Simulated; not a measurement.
# A ladder of settings on 1T-TiS2 zigzag nanoribbon, bare edges (64 atoms)

Aim: see how far forces and energy of 1T-TiS2 zigzag nanoribbon, bare edges (64 atoms) move when the settings change, and what each change costs. A setting counts as converged where the r.m.s. difference of forces stays under 1 % of the r.m.s. force.

Program: an electronic-structure code. Level of theory: Kohn-Sham DFT, PBE, PAW (set soft_2), plane waves. Results are calculated unless marked as measured.

This is a report of a sequence of runs, with most program output left out.

**1. The starting structure**

The cell holds 64 atoms: 24 Ti and 40 S. Its edges and angles: a = 13.640 Å, b = 26.766 Å, c = 14.860 Å, α = 90.0°, β = 90.0°, γ = 90.0°. It derives from TiS2 (1T-TiS2). 1T-TiS2 (a = 3.41 Å), rectangular cell with x along the zigzag direction; strip nominally 15 Å wide, 4 periods, 12 Å of vacuum; not relaxed, displaced by a Gaussian of 0.02 Å. Vacuum lies along b and c. The structure repeats along a.

Limits known from the start: The main run has no spin polarisation, so moments on Ti can't form in it, and no Hubbard term. Only the Γ point is sampled in the main run, in a cell whose periodic width is 14 Å.

**2. Plane-wave single point**

This run is the reference for what follows, at a cutoff of 420 eV.

Contents of input.yaml:

```yaml
crystal:
  lattice:
    - [13.64, 0.0, 0.0]
    - [0.0, 26.76573, 0.0]
    - [0.0, 0.0, 14.86]
  atoms:
    - { symbol: Ti, position: [0.00036, 0.22472, 0.49998] }
    - { symbol: S, position: [0.00205, 0.29724, 0.59595] }
    - { symbol: S, position: [0.12261, 0.26009, 0.40503] }
    - { symbol: Ti, position: [0.12723, 0.33463, 0.50124] }
    - { symbol: S, position: [0.12726, 0.40856, 0.59628] }
    - { symbol: S, position: [0.00031, 0.37092, 0.40501] }
    - { symbol: Ti, position: [0.99961, 0.44502, 0.49967] }
    - { symbol: S, position: [0.99955, 0.51873, 0.59481] }
[... 52 atom lines left out ...]
    - { symbol: Ti, position: [0.75062, 0.66568, 0.49967] }
    - { symbol: S, position: [0.74821, 0.7393, 0.59581] }
    - { symbol: S, position: [0.8748, 0.70261, 0.40609] }
    - { symbol: Ti, position: [0.87448, 0.77554, 0.50096] }
kpoints:
  mp_grid: { grid: [1, 1, 1] }
hamiltonian:
  xc: pbe
scf:
  occupations: { method: fermi_dirac, width: 0.025 }
output:
  forces: true
  populations: true
  dos:
    method: { smearing: { sigma: 0.15 } }
    de: 0.1
    projected: { site_lists: { S: [S], Ti: [Ti] } }
  eigenvalues: true
  write_density: true
  write_potential: true
  volumetric_format: npy
  elf: true
```

Command:

```console
$ dft run input.yaml --threads 8 --pin off --max-ram 15872MiB --backend cpu --events-out ev --progress --plain --runs-dir out
```

Wall time 2.3 min (8 threads of Arm Neoverse N1, shared host); peak memory 5.2 GiB.

The program notes that the exchange-correlation potential is rough where the density is thin.

The run gave:

```
free energy                             : -96137.3748 eV
free energy per atom                    : -1502.1465 eV/atom
SCF cycles                              : 13
r.m.s. force component                  : 0.7715 eV/Å
longest force                           : 2.828 eV/Å
Fermi energy                            : -1.528 eV
levels partly filled by over 2 per cent : 8
spilling of the projection              : 0.007029
```

The r.m.s. force component of 0.77 eV/Å sets the scale for the differences below.

**3. Functional revPBE**

This functional strengthens the gradient correction of exchange, which tends to weaken binding against PBE.

This step: Kohn-Sham DFT, revPBE, PAW (set soft_2), plane waves.

Changes to input.yaml since step 2:

```diff
@@ -10,3 +10,3 @@
 hamiltonian:
-  xc: pbe
+  xc: revpbe
 scf:
@@ -21,5 +21 @@
   eigenvalues: true
-  write_density: true
-  write_potential: true
-  volumetric_format: npy
-  elf: true
```

It took 2.1 min on 8 threads; peak memory 5.2 GiB.

Forces differ from the reference by 85 meV/Å r.m.s., 11 % of their size.

**4. Accuracy low**

The program's preset is set to low. The cutoff stays at 420 eV, so this doesn't test the plane-wave basis.

This step: Kohn-Sham DFT, PBE, PAW (set soft_2), plane waves.

Changes to input.yaml since step 3:

```diff
@@ -10,3 +10,3 @@
 hamiltonian:
-  xc: revpbe
+  xc: pbe
 scf:
@@ -15,3 +15,3 @@
   forces: true
-  populations: true
+  populations: intrinsic
   dos:
@@ -21 +21,2 @@
   eigenvalues: true
+accuracy: low
```

Elapsed: 1.9 min, on 8 threads; peak memory 5.2 GiB; 8.8 min of CPU time.

Forces differ from the reference by 0.001 meV/Å r.m.s., 1.0e-4 % of their size. The change had no effect here: energy, forces and cycles are those of the reference.

**5. Cutoff 250 eV**

A lower cutoff means fewer plane waves; the question is what that does to the forces. It goes from 420 to 250 eV.

Changes to input.yaml since step 4:

```diff
@@ -17,3 +17,3 @@
   dos:
-    method: { smearing: { sigma: 0.15 } }
+    method: { smearing: { sigma: 0.08 } }
     de: 0.1
@@ -21,2 +21,3 @@
   eigenvalues: true
-accuracy: low
+basis:
+  ecutwfc: "250 eV"
```

Wall time 57 s (8 threads); peak memory 2.6 GiB; 4.6 min of CPU time.

The program notes that the cutoff lies under the one recommended for these potentials.

Forces differ from the reference by 61 meV/Å r.m.s., 7.9 % of their size, far over a tolerance of 1 %; the energy by +434 meV/atom. The setting is coarser than the default on purpose.

**6. K-mesh 2×1×1**

A denser mesh tests the sampling of the Brillouin zone.

input.yaml, the sections that differ from step 5:

```yaml
kpoints:
  mp_grid: { grid: [2, 1, 1] }
output:
  forces: true
  populations: intrinsic
  dos:
    method: { smearing: { sigma: 0.1 } }
    de: 0.1
    projected: { site_lists: { S: [S], Ti: [Ti] } }
  eigenvalues: true
# crystal, hamiltonian, scf: as in step 5
# basis: removed
```

Elapsed: 4.4 min, on 8 threads; peak memory 11 GiB; 25 min of CPU time.

The program notes that it cut back its work space to fit the memory limit.

Forces differ from the reference by 35 meV/Å r.m.s., 4.6 % of their size, over a tolerance of 1 %; the energy by -2.0 meV/atom. It took 4.4 min and 14 cycles; the reference's time can't be set against it, since the two runs asked for unlike analyses. This is the tighter run, so the reference isn't converged in this setting (nor is this run shown to be).

**7. Other settings**

Changed here: basis.ecutwfc = "300 eV", magnetization.spin_polarized = true, scf.occupations.method = "methfessel_paxton", scf.occupations.width = 0.15 and starting moments = "other".

Contents of input.yaml:

```yaml
crystal:
  lattice:
    - [13.64, 0.0, 0.0]
    - [0.0, 26.76573, 0.0]
    - [0.0, 0.0, 14.86]
  atoms:
    - { symbol: Ti, position: [0.00036, 0.22472, 0.49998], spin: -4.0 }
    - { symbol: S, position: [0.00205, 0.29724, 0.59595], spin: -1.0 }
    - { symbol: S, position: [0.12261, 0.26009, 0.40503], spin: -0.5 }
    - { symbol: Ti, position: [0.12723, 0.33463, 0.50124], spin: -1.0 }
    [... 54 atom lines left out ...]
    - { symbol: S, position: [0.87524, 0.62958, 0.59683], spin: -0.5 }
    - { symbol: S, position: [0.75209, 0.59172, 0.407], spin: 2.0 }
    - { symbol: Ti, position: [0.75062, 0.66568, 0.49967], spin: -2.0 }
    - { symbol: S, position: [0.74821, 0.7393, 0.59581], spin: 0.5 }
    - { symbol: S, position: [0.8748, 0.70261, 0.40609], spin: -0.5 }
    - { symbol: Ti, position: [0.87448, 0.77554, 0.50096], spin: 0.5 }
kpoints:
  mp_grid: { grid: [1, 1, 1] }
hamiltonian:
  xc: pbe
scf:
  occupations: { method: methfessel_paxton, width: 0.15 }
output:
  forces: true
  populations: true
  dos:
    method: { smearing: { sigma: 0.08 } }
    de: 0.1
    projected: { site_lists: { S: [S], Ti: [Ti] } }
  eigenvalues: true
basis:
  ecutwfc: "300 eV"
magnetization:
  spin_polarized: true
```

Wall time 6.6 min (8 threads); peak memory 6.4 GiB; 42 min of CPU time.

The program notes that starting moments were not kept and the stability of the SCF solution was not settled. Further notices: given moment on shells.

Forces differ from the reference by 125 meV/Å r.m.s., 16 % of their size; the energy by +22 meV/atom. It took 6.6 min and 39 cycles; the reference's time can't be set against it, since the two runs asked for unlike analyses. The model changes along with numerical settings, so these numbers mix the two.

**8. The ladder side by side**

Each row is set against the plane-wave reference (Kohn-Sham DFT, PBE, PAW (set soft_2), plane waves; r.m.s. force component 0.771 eV/Å). Energies are set beside the reference only for runs with its functional, potentials and electron count. Times are for 8 threads of Arm Neoverse N1, shared host. The reference's time includes ELF and grids, which some other runs skip.

```
                                                                                                                                                                     run  Δ force, r.m.s. (meV/Å)  share of r.m.s. force (%)  Δ energy (meV/atom)  cycles     time  host memory (GiB)
                                                                                                                                                               reference                        -                          -                    -      13  2.3 min                5.2
                                                                                                                                                       functional revPBE                     85.1                       11.0                    -      14  2.1 min                5.2
                                                                                                                                                            accuracy low                    0.001                     1.0e-4                    0      13  1.9 min                5.2
                                                                                                                                                           cutoff 250 eV                     61.2                       7.93                  434      14     57 s                2.6
                                                                                                                                                            k-mesh 2×1×1                     35.2                       4.57                -1.96      14  4.4 min                 11
basis.ecutwfc = "300 eV", magnetization.spin_polarized = true, scf.occupations.method = "methfessel_paxton", scf.occupations.width = 0.15 and starting moments = "other"                      125                       16.1                 21.8      39  6.6 min                6.4
```

**9. The reference in detail**

The comparisons rest on this run, so its electronic structure is set out here.

Neighbours are counted within 2.88 Å (S-Ti).

Length of the force by element and coordination:

```
element  coordination  atoms  mean length of the force (eV/Å)  spread  least  most
      S           all     40                            0.854   0.652  0.111  1.87
     Ti           all     24                             1.37   0.979  0.162  2.83
     Ti             3      8                             2.67  0.0802   2.59  2.83
     Ti             6     16                            0.724   0.420  0.162  1.27
```

Löwdin charges by element and coordination (they lack the spilled electrons, 0.058 e an atom on average):

```csv
element,coordination,atoms,mean charge (e),spread,least,most
S,all,40,-0.337,0.0169,-0.381,-0.306
Ti,all,24,0.716,0.073,0.604,0.793
Ti,3,8,0.616,0.0069,0.604,0.628
Ti,6,16,0.767,0.0182,0.739,0.793
```

Density of states as counts of states in windows of 1 eV (from the Fermi level), total and the larger projections:

```
from (eV)  to (eV)  total   S p  Ti d  Ti s   S s
      -18      -14    0.0   0.0   0.0   0.0   0.0
      -14      -13   13.1   0.3   0.1   3.8   8.9
      -13      -12   54.9   0.7   3.6   2.6  47.6
      -12      -11   12.0   0.1   0.9   0.1  10.7
      -11       -6    0.0   0.0   0.0   0.0   0.0
       -6       -5    8.0   5.4   1.4   1.0   0.1
       -5       -4   57.7  42.7   9.5   2.9   1.5
       -4       -3   58.3  41.6  13.1   1.6   1.0
       -3       -2   72.9  50.8  19.1   0.7   1.3
       -2       -1   38.8  32.7   4.8   0.3   0.4
       -1        0   21.6   4.8  14.0   1.8   0.2
        0        1   68.5   8.6  53.2   3.1   0.6
```

The stored curve holds about 337 of the 528 electrons; the rest, give or take the few that broadening carries across the Fermi level, lie in deeper levels below its range.

The levels nearest the highest filled one (over half full), pooled over k-points and spins:

```csv
level less the highest filled one (eV),occupation
-0.110,2.00
-0.094,1.99
-0.0235,1.90
-0.0174,1.88
-0.0111,1.84
0,1.76
0.0986,0.253
0.110,0.169
0.122,0.106
0.131,0.076
0.175,0.013
0.185,0.009
```

ELF in the ab plane at fractional z = 0.498, with atoms of Ti within 0.2 Å of it. It is the smooth field of the valence electrons, not physical close to the nuclei.

Ten even steps from '0' (0.00) to '9' (0.81), each cell a mean:
```
00000000000000000000000000000000000000
00000000000000000000000000000000000000
43100001343210000233210000123320000123
98510015899731003699841001489963001379
86333333588433333478633333368743333347
42264462244146365134226446224314636413
32223322233222322233222332223322333223
45224423545413431444522442254441343144
44223422444313331344422432244431233134
43222322344222322344322222244432222234
31265462132146464123116546213214646412
43223322343223332233312332234422333224
33224432333224542233323553233322454223
45213312645512321454521331264551232145
33223322233222332233322222233322222223
42244452243135453134225445224313545313
42134432243124442234313443123322444213
22234432232223432223223443222222344222
47424524745623532664742442474662353266
22258963222248984222236996322224797422
01368863100258986200137997410025887410
00012210000012221000001221000001121000
00000000000000000000000000000000000000
00000000000000000000000000000000000000
```
Columns run along a (13.6 Å), rows up along b (26.8 Å). Atoms in or near the plane, at fractional coordinates: Ti at (0.00, 0.22), Ti at (0.13, 0.33), Ti at (0.00, 0.45), Ti at (0.13, 0.56), Ti at (0.00, 0.67), Ti at (0.13, 0.78), Ti at (0.25, 0.23), Ti at (0.37, 0.33), Ti at (0.25, 0.44), Ti at (0.37, 0.56), Ti at (0.25, 0.67), Ti at (0.38, 0.78), Ti at (0.50, 0.22), Ti at (0.62, 0.34) and more.

Valence density in the ab plane at fractional z = 0.498, with atoms of Ti within 0.2 Å of it. It is the smooth field of the valence electrons, not physical close to the nuclei.

Values in units of 1e0 e/Å³, 13 rows by 16 columns, each cell a mean:
```
0.0 0.0 0.0 0.0 0.0 0.0 0.0 0.0 0.0 0.0 0.0 0.0 0.0 0.0 0.0 0.0
0.0 0.0 0.0 0.0 0.0 0.0 0.0 0.0 0.0 0.0 0.0 0.0 0.0 0.0 0.0 0.0
0.1 1.8 2.7 0.2 0.1 1.8 2.6 0.2 0.1 1.7 2.6 0.2 0.1 1.8 2.5 0.2
0.3 0.6 0.9 0.3 0.3 0.7 0.9 0.3 0.3 0.7 0.9 0.3 0.3 0.7 0.9 0.3
3.3 0.3 0.2 2.4 3.0 0.2 0.2 2.1 3.2 0.3 0.2 2.2 3.3 0.2 0.2 2.1
0.2 2.1 3.3 0.3 0.2 2.2 3.1 0.2 0.2 2.1 3.1 0.3 0.2 2.2 3.1 0.3
0.7 0.3 0.4 0.5 0.7 0.3 0.3 0.6 0.7 0.3 0.4 0.5 0.7 0.3 0.3 0.5
2.8 0.2 0.2 1.9 2.9 0.2 0.2 1.9 2.6 0.2 0.2 1.9 2.8 0.2 0.2 1.9
0.2 2.1 3.4 0.3 0.2 2.4 3.2 0.2 0.2 2.3 3.3 0.2 0.2 2.2 3.3 0.3
1.6 0.2 0.2 1.1 1.6 0.2 0.2 1.1 1.6 0.2 0.2 1.2 1.4 0.2 0.2 1.1
1.9 0.1 0.1 1.3 1.9 0.1 0.1 1.3 2.0 0.2 0.1 1.5 1.8 0.1 0.1 1.3
0.0 0.0 0.0 0.0 0.0 0.0 0.0 0.0 0.0 0.0 0.0 0.0 0.0 0.0 0.0 0.0
0.0 0.0 0.0 0.0 0.0 0.0 0.0 0.0 0.0 0.0 0.0 0.0 0.0 0.0 0.0 0.0
```
Columns run along a (13.6 Å), rows up along b (26.8 Å). Atoms in or near the plane, at fractional coordinates: Ti at (0.00, 0.22), Ti at (0.13, 0.33), Ti at (0.00, 0.45), Ti at (0.13, 0.56), Ti at (0.00, 0.67), Ti at (0.13, 0.78), Ti at (0.25, 0.23), Ti at (0.37, 0.33), Ti at (0.25, 0.44), Ti at (0.37, 0.56), Ti at (0.25, 0.67), Ti at (0.38, 0.78), Ti at (0.50, 0.22), Ti at (0.62, 0.34) and more.

Forces differ by site in this geometry: Ti atoms with 3 neighbours bear 2.7 eV/Å on average, against 0.72 eV/Å for those with 6. Mean Löwdin charges: S -0.34, Ti +0.72 e (they miss 0.70 % of the electrons, so they add up to more than the cell's charge). Within 0.4 eV of the Fermi level the largest share is Ti d (81 % of the projected weight).

(Part 1 of 2 ends here.)

[Logs are printed without paths, hosts, clocks, repeated set-up lines and the standing remarks that a program may print on its own settings, such as how far it seeks lower states.]

[Hosts, paths, dates, database ids (printed as entryN), source tags and the programs' standing remarks are cut or masked in the printed files.]
